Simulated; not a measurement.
Consider Ge3H (hydrogen-terminated (111) film, 6 layers).

The cell holds 8 atoms: 6 Ge and 2 H. Its edges and angles: a = 4.001 Å, b = 4.001 Å, c = 43.900 Å, α = 90.0°, β = 90.0°, γ = 120.0°. It derives from Ge. Vacuum lies along c.

```xyz
8
Lattice="4.0008 0.0000 0.0000 -2.0004 3.4648 0.0000 0.0000 0.0000 43.9000" Properties=species:S:1:pos:R:3
Ge    0.0000    2.3099   18.3167
Ge    0.0000    0.0000   19.0983
Ge    0.0000    0.0000   21.5412
Ge    2.0004    1.1549   22.3588
Ge    2.0004    1.1549   24.8017
Ge    0.0000    2.3099   25.5833
H     0.0000    2.3099   16.7641
H     0.0000    2.3099   27.1359
```

The structure was relaxed with PBEsol (ions only). The runs that relaxed it are not among those shown.

Gaps computed with an electronic-structure code without a self-energy: PBEsol 0.48 eV.

**Question.** What gap should G0W0 on PBEsol give (6×6×1 mesh, 897 empty bands, screening to 75 eV, PAW set soft_1 files)?

About 1.15 eV: on its mesh the run moves the gap from 0.48 eV by +0.68 eV. Bands and cutoff are finite, so the gap is not at the basis limit. The miss can reach some tenths of an eV and take either sign; the mesh is an error of its own. In a film the band edges may be surface states, so its gap need not approach the bulk's. At these cutoffs the gaps of films stand short of the band limit, often by tenths of an eV, while the trend with thickness is less touched. In a film the band edges may be surface states, so its gap need not approach the bulk's. At these cutoffs the gaps of films stand short of the band limit, often by tenths of an eV, while the trend with thickness is less touched. The mesh in the plane is coarse for a sheet; gap and any exciton binding can still move on denser ones. The many-body steps are scalar-relativistic: spin-orbit coupling is not in them.

What the underlying runs cost (PBEsol, Ge3H, 8 atoms, k-mesh 6×6×1, cutoff 420 eV), all on 1 × NVIDIA H100 80GB HBM3 (shared by up to 6 runs) with 3 threads of AMD EPYC 7R13 (Zen 3), shared host:

| run | empty bands | screening cutoff | frequencies | wall time |
| --- | --- | --- | --- | --- |
| SCF and bands | – | – | – | 14 s |
| G0W0 | 897 | 75 eV | contour deformation | 69 s |

[Paths, hosts, dates, memory and timing lines, banners, echoed tables and standing remarks are left out of the program output.]

[Logs are printed without paths, hosts, clocks, repeated set-up lines and the standing remarks that a program may print on its own settings, such as how far it seeks lower states.]

[Runs of the session that timed out or met a known fault of the program may be left out.]

[Cells called generated may have been cut or substituted from an entry of the Crystallography Open Database or the Materials Project.]

[Hosts, paths, dates, database ids (printed as entryN), source tags and the programs' standing remarks are cut or masked in the printed files.]
